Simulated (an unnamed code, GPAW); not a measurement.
# Optical response of CsGeF3 (model structure), part 2 of 3

Aim: the dielectric function of CsGeF3 (model structure), and the optical constants that follow from it. The structure is a model built here, which may or may not match a known phase. It was built so: All Pb replaced by Ge in the Pm-3m structure of CsPbF3. The cell is first relaxed with the unnamed code.

GPAW 26.7.0; DFT, LDA, plane-wave PAW (GPAW data sets), scalar-relativistic, RPA, optical limit.

So far: The starting structure; Relaxation.

### 3. Ground state

First the ground state: is it a metal or has it a gap?

This step: DFT, LDA, plane-wave PAW (GPAW data sets), scalar-relativistic, ground state (GPAW 26.7.0).

gs.py

```python
from ase import Atoms
from ase.dft.bandgap import bandgap
from gpaw import GPAW, PW, FermiDirac

atoms = Atoms(['Cs', 'Ge', 'F', 'F', 'F'],
              cell=[[4.398425098800, 0.000000000000, 0.000000000000],
                    [0.000000000000, 4.398425098800, 0.000000000000],
                    [0.000000000000, 0.000000000000, 4.398425098800]],
              scaled_positions=[[0.500000000000, 0.500000000000, 0.500000000000],
                                [1.000000000000, 1.000000000000, 0.000000000000],
                                [0.000000000000, 0.000000000000, 0.500000000000],
                                [0.000000000000, 0.500000000000, 0.000000000000],
                                [0.500000000000, 0.000000000000, 0.000000000000]],
              pbc=[True, True, True])
atoms.calc = GPAW(mode=PW(450), xc='LDA', kpts={'size': (5, 5, 5), 'gamma': True},
                  occupations=FermiDirac(0.05), maxiter=150, txt='gs.txt')
print('energy (eV)', atoms.get_potential_energy())
print('Fermi level (eV)', atoms.calc.get_fermi_level())
print('valence electrons', atoms.calc.get_number_of_electrons())
print('gap (eV)', bandgap(atoms.calc, output=None)[0])
print('direct gap (eV)', bandgap(atoms.calc, direct=True, output=None)[0])
atoms.calc.write('gs.gpw')
```

Launch:

```sh
OMP_NUM_THREADS=1 python gs.py
```

Numbers of over 12 decimals in the logs are rounded to 6 here.

The program printed:

```text
__  _  _
 | _ |_)|_||  |
 |__||  | ||/\| - 26.7.0

Versions:
  Python: 3.12.14
  ASE:    3.29.0
  Numpy:  2.5.5
  Scipy:  1.18.1
  Libxc:  7.0.0

Input parameters:
  mode=PW(ecut=450.000000),
  kpts=MonkhorstPack(size=(5, 5, 5), gamma=True),
  maxiter=150,
  occupations=Occupations(name='fermi-dirac', width=0.05, fixmagmom=False),
  xc=XC(name='LDA')

Diagonalizing LCAO Hamiltonian
Converting LCAO to pw mode
    .----------.
   /|          |
  / |          |
 *  |          |
 |  |   Cs     |
 F  .----------.
 | F          /
 |/          /
 Ge----F----*

Atoms  # Å, Bohr magnetons
|   | symbol |        x |        y |        z |    initial magnetic moments |
| 0 |     Cs | 2.199213 | 2.199213 | 2.199213 | ( 0.0000,  0.0000,  0.0000) |
| 1 |     Ge | 4.398425 | 4.398425 | 0.000000 | ( 0.0000,  0.0000,  0.0000) |
| 2 |      F | 0.000000 | 0.000000 | 2.199213 | ( 0.0000,  0.0000,  0.0000) |
| 3 |      F | 0.000000 | 2.199213 | 0.000000 | ( 0.0000,  0.0000,  0.0000) |
| 4 |      F | 2.199213 | 0.000000 | 0.000000 | ( 0.0000,  0.0000,  0.0000) |

Unit cell  # Å
| periodic |        x |        y |        z |  lengths |    angles |
|      yes | 4.398425 | 0.000000 | 0.000000 | 4.398425 | 90.000000 |
|      yes | 0.000000 | 4.398425 | 0.000000 | 4.398425 | 90.000000 |
|      yes | 0.000000 | 0.000000 | 4.398425 | 4.398425 | 90.000000 |

Number of symmetries: 48
Symmetry operations  # r_c * U_cc + t_c -> r_c
|    | kind |            matrix            |
|  0 |  E   |  1, 0, 0,  0, 1, 0,  0, 0, 1 |
|  1 |  σ   |  1, 0, 0,  0, 1, 0,  0, 0,-1 |
|  2 |  σ   |  1, 0, 0,  0, 0, 1,  0, 1, 0 |
|  3 |  C4  |  1, 0, 0,  0, 0, 1,  0,-1, 0 |
|  4 |  C4  |  1, 0, 0,  0, 0,-1,  0, 1, 0 |
|  5 |  σ   |  1, 0, 0,  0, 0,-1,  0,-1, 0 |
|  6 |  σ   |  1, 0, 0,  0,-1, 0,  0, 0, 1 |
|  7 |  C2  |  1, 0, 0,  0,-1, 0,  0, 0,-1 |
|  8 |  σ   |  0, 1, 0,  1, 0, 0,  0, 0, 1 |
|  9 |  C2  |  0, 1, 0,  1, 0, 0,  0, 0,-1 |
| 10 |  C3  |  0, 1, 0,  0, 0, 1,  1, 0, 0 |
| 11 |  S6  |  0, 1, 0,  0, 0, 1, -1, 0, 0 |
| 12 |  S6  |  0, 1, 0,  0, 0,-1,  1, 0, 0 |
| 13 |  C3  |  0, 1, 0,  0, 0,-1, -1, 0, 0 |
| 14 |  C4  |  0, 1, 0, -1, 0, 0,  0, 0, 1 |
| 15 |  S4  |  0, 1, 0, -1, 0, 0,  0, 0,-1 |
| 16 |  C3  |  0, 0, 1,  1, 0, 0,  0, 1, 0 |
| 17 |  S6  |  0, 0, 1,  1, 0, 0,  0,-1, 0 |
| 18 |  σ   |  0, 0, 1,  0, 1, 0,  1, 0, 0 |
| 19 |  C4  |  0, 0, 1,  0, 1, 0, -1, 0, 0 |
| 20 |  C2  |  0, 0, 1,  0,-1, 0,  1, 0, 0 |
| 21 |  S4  |  0, 0, 1,  0,-1, 0, -1, 0, 0 |
| 22 |  S6  |  0, 0, 1, -1, 0, 0,  0, 1, 0 |
| 23 |  C3  |  0, 0, 1, -1, 0, 0,  0,-1, 0 |
| 24 |  S6  |  0, 0,-1,  1, 0, 0,  0, 1, 0 |
| 25 |  C3  |  0, 0,-1,  1, 0, 0,  0,-1, 0 |
| 26 |  C4  |  0, 0,-1,  0, 1, 0,  1, 0, 0 |
| 27 |  σ   |  0, 0,-1,  0, 1, 0, -1, 0, 0 |
| 28 |  S4  |  0, 0,-1,  0,-1, 0,  1, 0, 0 |
| 29 |  C2  |  0, 0,-1,  0,-1, 0, -1, 0, 0 |
| 30 |  C3  |  0, 0,-1, -1, 0, 0,  0, 1, 0 |
| 31 |  S6  |  0, 0,-1, -1, 0, 0,  0,-1, 0 |
| 32 |  C4  |  0,-1, 0,  1, 0, 0,  0, 0, 1 |
| 33 |  S4  |  0,-1, 0,  1, 0, 0,  0, 0,-1 |
| 34 |  S6  |  0,-1, 0,  0, 0, 1,  1, 0, 0 |
| 35 |  C3  |  0,-1, 0,  0, 0, 1, -1, 0, 0 |
| 36 |  C3  |  0,-1, 0,  0, 0,-1,  1, 0, 0 |
| 37 |  S6  |  0,-1, 0,  0, 0,-1, -1, 0, 0 |
| 38 |  σ   |  0,-1, 0, -1, 0, 0,  0, 0, 1 |
| 39 |  C2  |  0,-1, 0, -1, 0, 0,  0, 0,-1 |
| 40 |  σ   | -1, 0, 0,  0, 1, 0,  0, 0, 1 |
| 41 |  C2  | -1, 0, 0,  0, 1, 0,  0, 0,-1 |
| 42 |  C2  | -1, 0, 0,  0, 0, 1,  0, 1, 0 |
| 43 |  S4  | -1, 0, 0,  0, 0, 1,  0,-1, 0 |
| 44 |  S4  | -1, 0, 0,  0, 0,-1,  0, 1, 0 |
| 45 |  C2  | -1, 0, 0,  0, 0,-1,  0,-1, 0 |
| 46 |  C2  | -1, 0, 0,  0,-1, 0,  0, 0, 1 |
| 47 |  i   | -1, 0, 0,  0,-1, 0,  0, 0,-1 |

BZ-sampling:
  Number of BZ points: 125
  Number of IBZ points: 10

  Monkhorst-Pack size: [5, 5, 5]
  Monkhorst-Pack shift: [0, 0, 0]

K-points  # in reciprocal-cell coordinates
|   |                                coordinates |     weight |
| 0 | (  0.00000000,   0.00000000,   0.00000000) | 0.00800000 |
| 1 | (  0.20000000,   0.00000000,   0.00000000) | 0.04800000 |
| 2 | (  0.20000000,   0.20000000,   0.00000000) | 0.09600000 |
| 3 | (  0.20000000,   0.20000000,   0.20000000) | 0.06400000 |
| 4 | (  0.40000000,   0.00000000,   0.00000000) | 0.04800000 |
| 5 | (  0.40000000,   0.20000000,   0.00000000) | 0.19200000 |
| 6 | (  0.40000000,   0.20000000,   0.20000000) | 0.19200000 |
| 7 | (  0.40000000,   0.40000000,   0.00000000) | 0.09600000 |
| 8 | (  0.40000000,   0.40000000,   0.20000000) | 0.19200000 |
| 9 | (  0.40000000,   0.40000000,   0.40000000) | 0.06400000 |

Plane wave coefficients: 1861
Cutoff: 450.000000 eV

Spin-components: 1 (collinear spins)
Bands:           21
Projectors:      25
Spin-degeneracy: 2
Datatype:        complex128

Parallelization:
  kpt:    1
  domain: 1
  band:   1

Density:
  Valence electrons: 34.0
  Components: 1
  Grid points: [24 24 24]
  Charge: 0.0  # |e|

Potential:
  Grid points: [24 24 24]

species:
  Cs:
    name:    Caesium
    id:
    Z:       55.0
    valence: 9
    core:    46
    charge:  0.0  # [|e|]
    compensation charges:
      type: gauss
      rc: 0.33  # [Å]
      lmax: 2
    cutoffs:
      filter: 2.06  # [Å]
      core: 2.51  # [Å]
    projectors
    | kind |    occ | energy [eV] | rcut [Å] |
    |   5s |  2.000 |     -26.872 |    1.164 |
    |   6s |  1.000 |      -2.224 |    1.164 |
    |   5p |  6.000 |     -13.611 |    1.058 |
    |    p |        |      13.601 |    1.058 |
    |    d |        |       0.000 |    1.058 |

    Using partial waves for Cs as LCAO basis

  Ge:
    name:    Germanium
    id:
    Z:       32.0
    valence: 4
    core:    28
    charge:  0.0  # [|e|]
    compensation charges:
      type: gauss
      rc: 0.32  # [Å]
      lmax: 2
    cutoffs:
      filter: 1.77  # [Å]
      core: 3.42  # [Å]
    projectors
    | kind |    occ | energy [eV] | rcut [Å] |
    |   4s |  2.000 |     -11.940 |    1.005 |
    |   4p |  2.000 |      -4.047 |    1.005 |
    |    s |        |      15.272 |    1.005 |
    |    p |        |      23.164 |    1.005 |
    |    d |        |       0.000 |    1.005 |

    Using partial waves for Ge as LCAO basis

  F:
    name:    Fluorine
    id:
    Z:       9.0
    valence: 7
    core:    2
    charge:  0.0  # [|e|]
    compensation charges:
      type: gauss
      rc: 0.20  # [Å]
      lmax: 2
    cutoffs:
      filter: 1.14  # [Å]
      core: 0.74  # [Å]
    projectors
    | kind |    occ | energy [eV] | rcut [Å] |
    |   2s |  2.000 |     -29.647 |    0.635 |
    |   2p |  5.000 |     -11.293 |    0.635 |
    |    s |        |      -2.435 |    0.635 |
    |    p |        |      15.918 |    0.635 |
    |    d |        |       0.000 |    0.635 |

    Using partial waves for F as LCAO basis

Reference energy: -276748.959356  # eV

eigensolver:
  PPCG
  Converge bands: occupied
  niter=2

density mixing:
  MSR1-Mixer
  Pratt-step length: 0.05
  Maximum mixing coefficient: 0.75
  Old densities: 10
  SVD Regularization: 0.005
  Good broyden scale: 1.0
  Trust region scale: 1.0
  Backstep threshold: 4.0
  History deletion threshold: 6.0
  Fourier metric: weight=20.0, sigma=0.015

occupation numbers:
  Fermi-Dirac:
    width: 0.0500  # eV

poisson solver:
  ecut: 3600.000000  # eV

xc functional:
  name: None

convergence criteria:
- Maximum [total energy] change in last 3 cyles: 0.0005 eV / valence electron
- Maximum integral of absolute [dens]ity change: 0.0001 electrons / valence electron
- Maximum integral of absolute [eigenst]ate change: 4e-08 eV^2 / valence electron
maximum number of iterations: 150

SCF iterations
|iter     |      energy | eigst |  dens |
|iter:   1||  -25.330721 | -0.60 |       |
|iter:   2||  -24.990583 | -2.22 | -1.12 |
|iter:   3||  -23.991973 | -0.94 | -1.17 |
|iter:   4||  -23.954670 | -2.68 | -1.60 |
|iter:   5||  -23.943676 | -3.47 | -1.89 |
|iter:   6||  -23.943644c| -5.07 | -2.73 |
|iter:   7||  -23.943655c| -6.08 | -3.28 |
|iter:   8||  -23.943655c| -7.33 | -3.98 |
|iter:   9||  -23.943655c| -7.62c| -5.04c|

Converged in 9 steps
Energy contributions relative to reference atoms: (reference = -276748.959356)

Energy contributions:
  Kinetic:          21.423689
  Coulomb:         -20.749076
  Zero:              0.623818
  External:          0.000000
  Xc:              -25.242085
  Entropy:          -0.000000
  Spinorbit:         0.000000
  ----------------------------
  Free energy:     -23.943655
  Extrapolated:    -23.943655

dipole moment: (-40.920048, -40.920048, -40.920048)  # |e|*Ang

Fermi level: 6.485
Eigenvalues  # (at kpt = [0.000, 0.000, 0.000])
| band index |      eig [eV] | occ [0-2] |
|          0 |       -18.276 |     2.000 |
|        ... |               |           |
|          9 |        -1.098 |     2.000 |
|         10 |        -0.541 |     2.000 |
|         11 |         0.704 |     2.000 |
|         12 |         0.704 |     2.000 |
|         13 |         0.704 |     2.000 |
|         14 |         1.185 |     2.000 |
|         15 |         1.185 |     2.000 |
|         16 |         1.185 |     2.000 |
|         17 |        10.425 |     0.000 |
|         18 |        11.560 |     0.000 |
|         19 |        11.560 |     0.000 |
|         20 |        11.560 |     0.000 |

Gap: 2.618 eV
Transition (v -> c):
  (s=0, k=9, n=16, [0.40, 0.40, 0.40]) -> (s=0, k=9, n=17, [0.40, 0.40, 0.40])
No difference between direct/indirect transitions

--- standard output ---
energy (eV) -23.943655
Fermi level (eV) 6.484798
valence electrons 34.0
gap (eV) 2.618172
direct gap (eV) 2.618172
```

Read-outs, printed or worked out from the files:

| Item | Value |
| --- | --- |
| energy | -23.94 eV |
| Fermi energy | 6.485 eV |
| gap on the k-mesh | 2.618 eV |
| direct gap on the mesh | 2.618 eV |
| electrons | 34 |

There is a gap, 2.62 eV on this mesh (points off the mesh can give less), so no carriers' term is needed.

### 4. Bands for the response

The response needs many more empty bands than the density does.

This step: DFT, LDA, plane-wave PAW (GPAW data sets), scalar-relativistic, bands at fixed density (GPAW 26.7.0).

nscf.py

```python
from ase.dft.bandgap import bandgap
from gpaw import GPAW, FermiDirac

calc = GPAW('gs.gpw').fixed_density(kpts={'size': (6, 6, 6), 'gamma': True}, nbands=52, convergence={'bands': 46},
                                    occupations=FermiDirac(0.001), txt='nscf.txt')
print('gap (eV)', bandgap(calc, output=None)[0])
print('direct gap (eV)', bandgap(calc, direct=True, output=None)[0])
print('top band over the Fermi level (eV)', min(calc.get_eigenvalues(kpt=k)[45] for k in range(len(calc.get_ibz_k_points()))) - calc.get_fermi_level())
calc.write('full.gpw', mode='all')
```

Launch:

```sh
OMP_NUM_THREADS=1 python nscf.py
```

The program printed:

```text
Diagonalizing LCAO Hamiltonian
Converting LCAO to pw mode
convergence criteria:
- Maximum integral of absolute [eigenst]ate change: 4e-08 eV^2 / valence electron
maximum number of iterations: 150

SCF iterations
|iter     |      energy | eigst |  dens |
|iter:   1||             | +3.27 |       |
|iter:   2||             | +2.04 |       |
|iter:   3||             | +1.04 |       |
|iter:   4||             | -0.18 |       |
|iter:   5||             | -1.16 |       |
|iter:   6||             | -2.06 |       |
|iter:   7||             | -2.80 |       |
|iter:   8||             | -3.62 |       |
|iter:   9||             | -4.35 |       |
|iter:  10||             | -5.23 |       |
|iter:  11||             | -6.00 |       |
|iter:  12||             | -6.82 |       |
|iter:  13||             | -7.51c|       |
SCF steps: 13
  __  _  _
 | _ |_)|_||  |
 |__||  | ||/\| - 26.7.0

Versions:
  Python: 3.12.14
  ASE:    3.29.0
  Numpy:  2.5.5
  Scipy:  1.18.1
  Libxc:  7.0.0

Input parameters:
  mode=PW(ecut=450.000000),
  convergence={'bands': 46},
  gpts=array([24, 24, 24]),
  kpts=MonkhorstPack(size=(6, 6, 6), gamma=True),
  maxiter=150,
  nbands=52,
  occupations=Occupations(name='fermi-dirac', width=0.001, fixmagmom=False),
  parallel={},
  xc=XC(name='LDA')

--- standard output ---
gap (eV) 1.406483
direct gap (eV) 1.406483
top band over the Fermi level (eV) 21.502503
```

Read-outs, printed or worked out from the files:

```
gap on the k-mesh      : 1.406 eV
direct gap on the mesh : 1.406 eV
```

(Part 2 of 3 ends here.)

[Machine, clock and banner lines and Python warnings are left out of the logs.]

[Logs are printed without paths, hosts, clocks, repeated set-up lines and the standing remarks that a program may print on its own settings, such as how far it seeks lower states.]

[Hosts, paths, dates, database ids (printed as entryN), source tags and the programs' standing remarks are cut or masked in the printed files.]
